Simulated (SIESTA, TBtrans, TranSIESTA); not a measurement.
# Green-function transport: 2 layers of Ir in Fe(110), on the host's in-plane sites, part 2 of 3

Aim: the magnetoresistance of 2 layers of Ir in Fe(110), on the host's in-plane sites. The current runs along the third cell vector; the first and last atoms are layers of the leads.

SIESTA 5.4.2, TranSIESTA 5.4.2 and TBtrans 5.4.2; PBE, numerical atomic orbitals (DZP), PseudoDojo norm-conserving files converted to PSML; Green functions with half-infinite leads (the session's first sound run).

So far. Step 2 (The electrode): SIESTA lists orbital radii in bohr. The longest on the lead's atoms, 6.58 bohr, is 3.48 Å, so two such orbitals overlap up to 6.96 Å; the nearest atoms of layers two apart are 10.11 Å apart. The projectors of the pseudopotentials let the Hamiltonian reach a little farther than the overlap. Step 3 (Self-consistent junction, 0 V, case parallel): The open region is not held to a fixed charge; it ends 7.5e-5 electron under neutrality, which is small.

## 4. Transmission at zero bias, case parallel

This step: PBE, numerical atomic orbitals (DZP), PseudoDojo norm-conserving files converted to PSML; open system by non-equilibrium Green functions (TBtrans 5.4.2).

T(E) comes from the Green function of the saved Hamiltonian with both leads attached, energy by energy.

Input file TBT.fdf:

```
TS.Voltage 0 eV
%block TBT.k
  18 0 0 0.0
  0 20 0 0.0
  0 0 1 0.0
%endblock TBT.k
%block TBT.Contour.line
  from -1.02 eV to 1.02 eV
  delta 0.04 eV
  method mid-rule
%endblock TBT.Contour.line
TBT.T.Bulk true
TBT.DOS.Gf true
TBT.T.Eig 0
TBT.Elecs.Eta 0.0001 eV
%include DEV.fdf
```

Launch:

```bash
> OMP_NUM_THREADS=1 mpirun -n 4 tbtrans TBT.fdf > parallel.tbt0.out
```

The log of the run:

```text
[set-up: chosen lines alone; mixer, timer, moment and ruler lines and repeats of a warning are left out throughout]
                           *  WELCOME TO TBtrans  *
reinit: Reading from file TBT.fdf
reinit: System Label: DEV
tbt: Number of transport k-points = 182
tbt: Electronic temperature (reference)             =  300.0000 K
tbt: No applied bias
tbt:           >> Electrodes <<
tbt: >> Left
tbt:   Chemical shift                               =    0.000000 eV
tbt:   Electronic temperature                       =  300.000000 K
tbt:   Electrode self-energy imaginary Eta          =  0.1000E-03 eV
tbt: >> Right
tbt:   Chemical shift                               =    0.000000 eV
tbt:   Electronic temperature                       =  300.000000 K
tbt:   Electrode self-energy imaginary Eta          =  0.1000E-03 eV
ts:              >> TBtrans contour <<
 Left principal cell is perfect!
 Right principal cell is perfect!
Region (6): [A]-device
  [ 5 -- 10 ]
  [ 1 -- 4 ]
  [ 5 -- 7 ]
  [ 11 -- 14 ]
  [ 8 -- 10 ]
Region (3): [TRI] device region
tbt: [memory] sum of electrode and sparse: 6.676 MB
tbt: Estimated file size of DEV.TBT_UP.nc: 9.536 MB
[...]
Currents (ensure entire Fermi function window):
Left -> Right, V [V] / I [A]:  0.00000     V /  0.00000     A
Left -> Right, V [V] / P [W]:  0.00000     V /  0.00000     W
[...]
tbt: Estimated file size of DEV.TBT_DN.nc: 9.536 MB
[...]
Currents (ensure entire Fermi function window):
Left -> Right, V [V] / I [A]:  0.00000     V /  0.00000     A
Left -> Right, V [V] / P [W]:  0.00000     V /  0.00000     W
```

The job ended after 3.5 min (4 MPI ranks of Arm Neoverse V1, shared host; peak memory 0.27 GiB).

Numbers from this step:

```yaml
transmission_of_spin_up: 0.6545
transmission_of_spin_down: 0.2711
open_channels_spin_up: 1.387
open_channels_spin_down: 0.4996
conductance: 0.4584 G₀
conductance_per_area: 6.27e14 S/m²
thermopower: 4.494 μV/K
```

Each spin. Transmission against energy, zero at the Fermi level:

| energy (eV) | up | down |
| --- | --- | --- |
| -1.000 | 0.630 | 0.294 |
| -0.920 | 0.802 | 0.314 |
| -0.800 | 0.824 | 0.370 |
| -0.720 | 0.811 | 0.385 |
| -0.640 | 0.852 | 0.377 |
| -0.600 | 0.840 | 0.378 |
| -0.520 | 0.823 | 0.369 |
| -0.440 | 0.822 | 0.374 |
| -0.320 | 0.799 | 0.352 |
| -0.240 | 0.761 | 0.323 |
| -0.160 | 0.701 | 0.285 |
| -0.040 | 0.669 | 0.272 |
| 0.000 | 0.654 | 0.271 |
| 0.040 | 0.638 | 0.259 |
| 0.160 | 0.529 | 0.270 |
| 0.240 | 0.468 | 0.261 |
| 0.320 | 0.401 | 0.257 |
| 0.440 | 0.370 | 0.256 |
| 0.520 | 0.388 | 0.252 |
| 0.600 | 0.418 | 0.243 |
| 0.720 | 0.451 | 0.226 |
| 0.800 | 0.451 | 0.240 |
| 0.920 | 0.464 | 0.319 |
| 1.000 | 0.468 | 0.347 |

At the mean Fermi level; k in fractions of b1, b2. Transmission by k, spin up, the first 40 of 182 rows:

| k1 | k2 | weight | t |
| --- | --- | --- | --- |
| -0.4444 | -6.88e-18 | 0.005556 | 0.5669 |
| -0.3889 | 4.50e-18 | 0.005556 | 1.028 |
| -0.3333 | -2.14e-17 | 0.005556 | 0.5846 |
| -0.2778 | 4.77e-18 | 0.005556 | 0.7693 |
| -0.2222 | -3.44e-18 | 0.005556 | 0.997 |
| -0.1667 | -1.07e-17 | 0.005556 | 0.9186 |
| -0.1111 | -1.72e-18 | 0.005556 | 0.6288 |
| -0.05556 | -8.60e-19 | 0.005556 | 0.3026 |
| 0 | 0 | 0.002778 | 0.2552 |
| 0.5 | 1.63e-17 | 0.002778 | 1.984 |
| -0.4444 | 0.05 | 0.005556 | 0.9847 |
| -0.3889 | 0.05 | 0.005556 | 1.357 |
| -0.3333 | 0.05 | 0.005556 | 1.004 |
| -0.2778 | 0.05 | 0.005556 | 0.997 |
| -0.2222 | 0.05 | 0.005556 | 0.9833 |
| -0.1667 | 0.05 | 0.005556 | 0.8773 |
| -0.1111 | 0.05 | 0.005556 | 0.9936 |
| -0.05556 | 0.05 | 0.005556 | 0.2906 |
| 0 | 0.05 | 0.005556 | 0.1977 |
| 0.05556 | 0.05 | 0.005556 | 0.3032 |
| 0.1111 | 0.05 | 0.005556 | 0.6184 |
| 0.1667 | 0.05 | 0.005556 | 0.8883 |
| 0.2222 | 0.05 | 0.005556 | 0.9978 |
| 0.2778 | 0.05 | 0.005556 | 0.1266 |
| 0.3333 | 0.05 | 0.005556 | 0.8893 |
| 0.3889 | 0.05 | 0.005556 | 0.9865 |
| 0.4444 | 0.05 | 0.005556 | 5.91e-5 |
| 0.5 | 0.05 | 0.005556 | 1.938 |
| -0.4444 | 0.1 | 0.005556 | 1.01 |
| -0.3889 | 0.1 | 0.005556 | 1.217 |
| -0.3333 | 0.1 | 0.005556 | 1.204 |
| -0.2778 | 0.1 | 0.005556 | 0.9535 |
| -0.2222 | 0.1 | 0.005556 | 0.7112 |
| -0.1667 | 0.1 | 0.005556 | 0.9722 |
| -0.1111 | 0.1 | 0.005556 | 0.8914 |
| -0.05556 | 0.1 | 0.005556 | 1.063 |
| 0 | 0.1 | 0.005556 | 0.5066 |
| 0.05556 | 0.1 | 0.005556 | 0.2954 |
| 0.1111 | 0.1 | 0.005556 | 0.6253 |
| 0.1667 | 0.1 | 0.005556 | 0.8722 |

Mulliken DOS an atom, spin up over height of the atomic layer and energy from the Fermi level.

Ten even steps from '_' (0.09 states/eV) to '@' (2.05 states/eV), each cell a mean:
```
____________
____________
____________
____________
____________
____....____
____::::____
____++++____
____::::____
..__::::__..
..__----__..
::..----..::
::..----..::
--::====::--
--::----::--
--::----::--
--::::::::--
--::::::::--
==::::::::==
++::----::++
**::::::::**
@@::::::::@@
```
Columns: height of the atomic layer (Å) from 9.01 to 20.1 (not evenly spaced); rows upwards: energy from the Fermi level (eV) from -1 to 1.

At the mean Fermi level; k in fractions of b1, b2. Transmission by k, spin down, the first 40 of 182 rows:

| k1 | k2 | weight | t |
| --- | --- | --- | --- |
| -0.4444 | -6.88e-18 | 0.005556 | 1.22 |
| -0.3889 | 4.50e-18 | 0.005556 | 4.18e-10 |
| -0.3333 | -2.14e-17 | 0.005556 | 4.72e-11 |
| -0.2778 | 4.77e-18 | 0.005556 | 4.73e-8 |
| -0.2222 | -3.44e-18 | 0.005556 | 1.07e-9 |
| -0.1667 | -1.07e-17 | 0.005556 | 1.47e-8 |
| -0.1111 | -1.72e-18 | 0.005556 | 0.923 |
| -0.05556 | -8.60e-19 | 0.005556 | 1.005 |
| 0 | 0 | 0.002778 | 0.8126 |
| 0.5 | 1.63e-17 | 0.002778 | 1.573 |
| -0.4444 | 0.05 | 0.005556 | 0.3062 |
| -0.3889 | 0.05 | 0.005556 | 2.07e-9 |
| -0.3333 | 0.05 | 0.005556 | 7.46e-10 |
| -0.2778 | 0.05 | 0.005556 | 2.55e-7 |
| -0.2222 | 0.05 | 0.005556 | 1.12e-10 |
| -0.1667 | 0.05 | 0.005556 | 2.37e-10 |
| -0.1111 | 0.05 | 0.005556 | 1.17e-8 |
| -0.05556 | 0.05 | 0.005556 | 0.9831 |
| 0 | 0.05 | 0.005556 | 0.7061 |
| 0.05556 | 0.05 | 0.005556 | 1.009 |
| 0.1111 | 0.05 | 0.005556 | 0.9241 |
| 0.1667 | 0.05 | 0.005556 | 0.9942 |
| 0.2222 | 0.05 | 0.005556 | 2.61e-8 |
| 0.2778 | 0.05 | 0.005556 | 3.95e-9 |
| 0.3333 | 0.05 | 0.005556 | 2.09e-10 |
| 0.3889 | 0.05 | 0.005556 | 2.38e-9 |
| 0.4444 | 0.05 | 0.005556 | 1.13e-7 |
| 0.5 | 0.05 | 0.005556 | 0.5934 |
| -0.4444 | 0.1 | 0.005556 | 7.39e-10 |
| -0.3889 | 0.1 | 0.005556 | 1.51e-10 |
| -0.3333 | 0.1 | 0.005556 | 1.89e-11 |
| -0.2778 | 0.1 | 0.005556 | 2.76e-11 |
| -0.2222 | 0.1 | 0.005556 | 4.21e-11 |
| -0.1667 | 0.1 | 0.005556 | 1.14e-9 |
| -0.1111 | 0.1 | 0.005556 | 2.89e-9 |
| -0.05556 | 0.1 | 0.005556 | 3.85e-8 |
| 0 | 0.1 | 0.005556 | 0.6126 |
| 0.05556 | 0.1 | 0.005556 | 0.976 |
| 0.1111 | 0.1 | 0.005556 | 0.9497 |
| 0.1667 | 0.1 | 0.005556 | 0.9997 |

Mulliken DOS an atom, spin down over height of the atomic layer and energy from the Fermi level.

Ten even steps from '_' (0.2 states/eV) to '@' (15.6 states/eV), each cell a mean:
```
____________
____________
____________
____________
____________
____________
____________
____________
____@@@@____
____________
____________
____________
____________
____________
____________
____________
____________
____________
____________
____________
____________
____________
```
Columns: height of the atomic layer (Å) from 9.01 to 20.1 (not evenly spaced); rows upwards: energy from the Fermi level (eV) from -1 to 1.

Each spin. Table of open channels of the lead by energy, zero at the Fermi level:

| energy (eV) | up | down |
| --- | --- | --- |
| -1.000 | 1.78 | 1.57 |
| -0.960 | 1.93 | 1.58 |
| -0.880 | 1.78 | 1.78 |
| -0.840 | 1.69 | 1.89 |
| -0.800 | 1.69 | 1.92 |
| -0.720 | 1.59 | 1.83 |
| -0.680 | 1.58 | 1.79 |
| -0.640 | 1.59 | 1.69 |
| -0.560 | 1.58 | 1.48 |
| -0.520 | 1.55 | 1.42 |
| -0.440 | 1.53 | 1.29 |
| -0.400 | 1.53 | 1.26 |
| -0.360 | 1.51 | 1.13 |
| -0.280 | 1.48 | 0.794 |
| -0.240 | 1.48 | 0.749 |
| -0.200 | 1.45 | 0.694 |
| -0.120 | 1.40 | 0.577 |
| -0.080 | 1.39 | 0.555 |
| -0.040 | 1.39 | 0.494 |
| 0.000 | 1.39 | 0.500 |
| 0.040 | 1.30 | 0.488 |
| 0.080 | 1.24 | 0.511 |
| 0.120 | 1.10 | 0.548 |
| 0.200 | 0.935 | 0.555 |
| 0.240 | 0.835 | 0.515 |
| 0.280 | 0.763 | 0.450 |
| 0.360 | 0.686 | 0.483 |
| 0.400 | 0.663 | 0.488 |
| 0.440 | 0.647 | 0.511 |
| 0.520 | 0.652 | 0.583 |
| 0.560 | 0.647 | 0.633 |
| 0.640 | 0.714 | 0.706 |
| 0.680 | 0.730 | 0.705 |
| 0.720 | 0.736 | 0.705 |
| 0.800 | 0.747 | 0.832 |
| 0.840 | 0.741 | 1.01 |
| 0.880 | 0.747 | 1.10 |
| 0.960 | 0.747 | 1.22 |
| 1.000 | 0.752 | 1.27 |

The conductance is 0.458 G0. By hand: With G0 = 2e²/h = 77.48 µS, G = 0.458 × 77.48 µS = 35.5 µS, a resistance of 28.2 kΩ a cell. Mott's formula S = −(π²k²T/3e) d ln T/dE has the factor 7.33 µV/K × eV at 300 K; T(−0.05 eV) = 0.9412 and T(+0.05 eV) = 0.8869 give a slope of -0.594 per eV and S ≈ 4.35 µV/K, against 4.49 from the full integral. Per area that is a resistance of 0.00159 Ω µm².

## 5. The second electrode, moments turned, case antiparallel

This step: PBE, numerical atomic orbitals (DZP), PseudoDojo norm-conserving files converted to PSML; periodic bulk run (SIESTA 5.4.2).

System of this step: principal layer of the right lead, moments turned. The cell holds 4 atoms: 4 Fe. Cell: a = 2.830 Å, b = 2.451 Å, c = 8.004 Å, α = 90.0°, β = 90.0°, γ = 54.7°. The structure's axis is c.

With opposed moments the two leads differ, so the upper one needs an electrode run of its own, started with the moments turned.

Input file ELECR.fdf:

```
SystemLabel ELECR
NumberOfAtoms 4
NumberOfSpecies 2
%block ChemicalSpeciesLabel
  1 26 Fe
  2 77 Ir
%endblock ChemicalSpeciesLabel
LatticeConstant 1.0 Ang
%block LatticeVectors
  2.830000 0.000000 0.000000
  1.415000 2.001112 0.000000
  0.000000 0.000000 8.004449
%endblock LatticeVectors
AtomicCoordinatesFormat Ang
%block AtomicCoordinatesAndAtomicSpecies
  0.000000 0.000000 1.000556 1
  1.415000 0.000000 3.001668 1
  0.000000 0.000000 5.002780 1
  1.415000 0.000000 7.003893 1
%endblock AtomicCoordinatesAndAtomicSpecies
%block DM.InitSpin
  1 -2.50
  2 -2.50
  3 -2.50
  4 -2.50
%endblock DM.InitSpin
XC.Functional GGA
XC.Authors PBE
PAO.BasisSize DZP
PAO.EnergyShift 0.01 Ry
PAO.SplitNorm 0.15
Mesh.Cutoff 300 Ry
ElectronicTemperature 300 K
Spin polarized
MaxSCFIterations 200
SCF.MustConverge true
SCF.DM.Tolerance 0.0001
SCF.H.Tolerance 0.001 eV
SCF.Mixer.Method Pulay
SCF.Mixer.Weight 0.05
SCF.Mixer.History 10
WriteMullikenPop 1
%block kgrid.MonkhorstPack
  10 0 0 0.0
  0 10 0 0.0
  0 0 12 0.0
%endblock kgrid.MonkhorstPack
Diag.ParallelOverK true
TS.HS.Save true
TS.DE.Save true
```

Launch:

```bash
> OMP_NUM_THREADS=1 mpirun -n 4 siesta ELECR.fdf > antiparallel.lead2.out
```

The log of the run:

```text
[set-up: chosen lines alone; mixer, timer, moment and ruler lines and repeats of a warning are left out throughout]
                           *  WELCOME TO SIESTA  *
reinit: Reading from file ELECR.fdf
reinit: System Label: ELECR
Semicore shell(s) with  8 electrons included in the valence for Fe
Semicore shell(s) with  8 electrons included in the valence for Ir
# WARNING: This information might be incomplete!
siesta: System type = bulk
initatomlists: Number of atoms, orbitals, and projectors:      4    76    72
redata: Spin configuration                          = collinear
redata: Mesh Cutoff                                 =   300.0000 Ry
redata: Max. number of SCF Iter                     =      200
Total number of electrons:    64.000000
siesta: k-grid: Number of k-points = 660
Attempting to read DM from file... Failed...
InitMesh: MESH = 30 x 24 x 90 = 64800
InitMesh: Mesh cutoff (required, used) =   300.000   349.401 Ry
[...]
iscf     Eharris(eV)        E_KS(eV)     FreeEng(eV)     dDmax    Ef(eV) dHmax(eV)
   scf:    1   -13587.598270   -13626.708200   -13626.715273  0.474658 -2.174536 11.380118
   scf:    2   -13632.696715   -13629.777275   -13629.784770  0.044209 -2.543210  9.797230
   scf:    3   -13640.472499   -13638.538030   -13638.548880  0.238982 -4.840725  0.712917
   scf:    4   -13638.372271   -13638.536127   -13638.547036  0.026320 -4.555939  0.978657
   scf:    5   -13638.732882   -13638.636087   -13638.645500  0.027529 -4.647615  0.367879
   scf:    6   -13638.660995   -13638.650570   -13638.659931  0.008318 -4.703955  0.124083
   scf:    7   -13638.653849   -13638.652412   -13638.661772  0.003620 -4.722477  0.058968
   scf:    8   -13638.653070   -13638.652912   -13638.662247  0.004819 -4.739689  0.028394
   scf:    9   -13638.653044   -13638.652989   -13638.662306  0.000361 -4.735526  0.012166
   scf:   10   -13638.653042   -13638.653020   -13638.662318  0.000321 -4.731842  0.004528
   scf:   11   -13638.653000   -13638.653014   -13638.662316  0.000208 -4.733987  0.007823
   scf:   12   -13638.653075   -13638.653046   -13638.662323  0.000255 -4.730601  0.000998
   scf:   13   -13638.653040   -13638.653043   -13638.662323  0.000031 -4.730790  0.001362
   scf:   14   -13638.653057   -13638.653050   -13638.662323  0.000085 -4.730816  0.000511
SCF Convergence by DM+H criterion
max |DM_out - DM_in|         :     0.0000852347
max |H_out - H_in|      (eV) :     0.0005110662
SCF cycle converged after 14 iterations
[...]
siesta: E_KS(eV) =           -13638.6530
[...]
Max    0.004142    constrained
[...]
siesta: Final energy (eV):
siesta:  Band Struct. =   -2333.618779
siesta:       Kinetic =    6268.909377
siesta:       Hartree =    3331.645155
siesta:         Edftu =       0.000000
siesta:       Eso     =       0.000000
siesta:    Ext. field =       0.000000
siesta:         Exch. =   -1830.846901
siesta:         Corr. =    -105.093304
siesta:     Bulk bias =       0.000000
siesta:   Exch.-corr. =   -1935.940205
siesta:  Ion-electron =  -13322.237879
siesta:       Ion-ion =   -7981.029498
siesta:       Ekinion =       0.000000
siesta: D3 dispersion =       0.000000
siesta:         Total =  -13638.653050
siesta:         Fermi =      -4.730816
[...]
WARNING: BASIS_ENTHALPY and BASIS_HARRIS_ENTHALPY files are deprecated. They will be removed in future releases.
[...]
Mulliken Atomic Populations:
Atom #   charge [q] valence [e]      Sz [e]  Species
     1     0.000000   16.000000   -2.182272  Fe
     2     0.000000   16.000000   -2.182272  Fe
     3    -0.000000   16.000000   -2.182273  Fe
     4    -0.000000   16.000000   -2.182272  Fe
-------------------------------------------
 Total     0.000000               -8.729089
[...]
Job completed
Job completed
```

Run time: 36 s. Hardware: 4 MPI ranks; peak memory 0.74 GiB.

This step gave:

| Quantity | Value |
| --- | --- |
| orbitals | 76 |

Mulliken moment by atom:

| atom | Mulliken moment (μB) |
| --- | --- |
| Fe1 | -2.18 |
| Fe2 | -2.18 |
| Fe3 | -2.18 |
| Fe4 | -2.18 |

[end of part 2 of 3]

[Logs are printed without paths, hosts, clocks, repeated set-up lines and the standing remarks that a program may print on its own settings, such as how far it seeks lower states.]

[Hosts, paths, dates, database ids (printed as entryN), source tags and the programs' standing remarks are cut or masked in the printed files.]

[The hand estimate by Mott's formula is printed only where it lies within 25 % of the full integral.]
